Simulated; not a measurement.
Entries from a set of simulations; values are calculated unless marked as measured.

## Tc of Ag-Pt-Ag stack of (111) layers from its phonons

The cell holds 3 atoms: 2 Ag and 1 Pt. Cell: a = 2.805 Å, b = 2.805 Å, c = 32.853 Å, α = 90.0°, β = 90.0°, γ = 120.0°. Vacuum lies along c.

```xyz
3
Lattice="2.8046 0.0000 0.0000 -1.4023 2.4289 0.0000 0.0000 0.0000 32.8529" Properties=species:S:1:pos:R:3
Ag    0.0000    0.0000    5.3572
Pt    0.0000    1.6193    7.7632
Ag    1.4023    0.8096   10.1692
```

| Item | Value |
| --- | --- |
| method | DFT PBE, scalar-relativistic, plane waves, PAW; PAW set soft_1 |
| program | unnamed code |
| settings of one run | cutoff 420 eV, 12×12×1 k-mesh, Methfessel-Paxton occupations, smearing width 0.2 eV, 18×18×1 scattering mesh, 3×3×1 q-mesh, PAW set soft 1 |
| cost | 10 runs, 17 min in all on 4 threads of Arm Neoverse V2, shared host (the runs of this entry) |
| notes | In doubt: the program doubts the meshes or the phonons of the coupling sums (in some of the runs), which bears on λ, Tc and transport values. Values taken over the cell’s volume include its vacuum. The program’s warnings: eigensolver not converged and symmetry narrowed by fft grid. No spin–orbit coupling, which matters for Pt. The structure is a hand-built model. By the run’s own test λ is not converged in the fine mesh: it moves by 2 % between the two finest, and by up to 12 % in the other runs. The run’s transport test calls it not converged in the mesh; ρ(300 K) moves by 9 % in the component that moves most. In 3 of the runs shown, the last among them, the self-energy step met imaginary modes and the program fell back to plain Fourier phonons, a sign of a lattice near an instability that the q mesh may not hold. μ* is a typed number, phonons are harmonic, and spin fluctuations are left out; with λ this near or under μ*(1 + 0.62 λ), the formulas give Tc only to its order of magnitude, or none. |
| meshes | q 3×3×1, k 12×12×1, scattering 18×18×1 |
| coupling constant λ | 0.205 |
| log mean phonon energy ħω_log | 10.7 meV |

In the last run (PBE, q 3×3×1, k 12×12×1, scattering 18×18×1), with λ = 0.20 and ħω_log = 10.7 meV, Tc at μ* = 0.13 is under 1 mK by the formulas. In that run Allen and Dynes's formula gives no transition above 0.05 K at μ* = 0.10 or more.

[Logs are printed without paths, hosts, clocks, repeated set-up lines and the standing remarks that a program may print on its own settings, such as how far it seeks lower states.]

[Hosts, paths, dates, database ids (printed as entryN), source tags and the programs' standing remarks are cut or masked in the printed files.]
